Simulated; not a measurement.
**Tc of Au-Pt-Au stack of (100) layers from its phonons**

The cell holds 3 atoms: 2 Au and 1 Pt. Cell: a = 2.759 Å, b = 2.759 Å, c = 31.640 Å, α = 90.0°, β = 90.0°, γ = 90.0°. Vacuum lies along c.

```xyz
3
Lattice="2.7586 0.0000 0.0000 0.0000 2.7586 0.0000 0.0000 0.0000 31.6400" Properties=species:S:1:pos:R:3
Au    0.0000    0.0000    5.3103
Pt    1.3793    1.3793    7.4600
Au    0.0000    0.0000    9.6097
```

```yaml
method: DFT PBE, scalar-relativistic, plane waves, PAW; PAW set soft_1
program: unnamed code
settings_of_one_run: cutoff 420 eV, 9×9×1 k-mesh, Methfessel-Paxton occupations, smearing width 0.2 eV, 16×16×1 scattering mesh, 3×3×1 q-mesh, PAW set soft 1
cost: 9 runs, 21 min in all on 4 threads of Arm Neoverse V1, shared host (the runs of this entry)
notes: Values taken over the cell’s volume include its vacuum. The program’s warnings: eigensolver not converged and symmetry narrowed by fft grid. No spin–orbit coupling, which matters for Au and Pt. The structure is a hand-built model. By the run’s own test λ is not converged in the fine mesh: it moves by 3 % between the two finest, and by up to 26 % in the other runs. The run’s transport test calls it not converged in the mesh. In 3 of the runs shown, the last among them, the self-energy step met imaginary modes and the program fell back to plain Fourier phonons, a sign of a lattice near an instability that the q mesh may not hold. μ* is a typed number, phonons are harmonic, and spin fluctuations are left out; at μ* = 0.13 McMillan’s formula turns 1 % in λ into about 13 % in Tc.
meshes: q 3×3×1, k 9×9×1, scattering 16×16×1
coupling_constant_lambda: 0.321
log_mean_phonon_energy_omega_log: 8.68 meV
allen_dynes_tc_at_mu_star_0p1: 0.0919 K
allen_dynes_tc_at_mu_star_0p13: 0.0207 K
anisotropic_eliashberg_tc_at_mu_star_0p1: 0.374 K
anisotropic_eliashberg_tc_at_mu_star_0p13: 0.21 K
```

In the last run (PBE, q 3×3×1, k 9×9×1, scattering 16×16×1), with λ = 0.32 and ħω_log = 8.68 meV, Tc at μ* = 0.13 is 0.021 K by McMillan's formula, 0.021 K by Allen and Dynes's and 0.21 K by the anisotropic Eliashberg equations. Raising μ* from 0.10 to 0.16 lowers the Allen–Dynes value from 0.092 to 0.0021 K.

[Logs are printed without paths, hosts, clocks, repeated set-up lines and the standing remarks that a program may print on its own settings, such as how far it seeks lower states.]

[Hosts, paths, dates, database ids (printed as entryN), source tags and the programs' standing remarks are cut or masked in the printed files.]
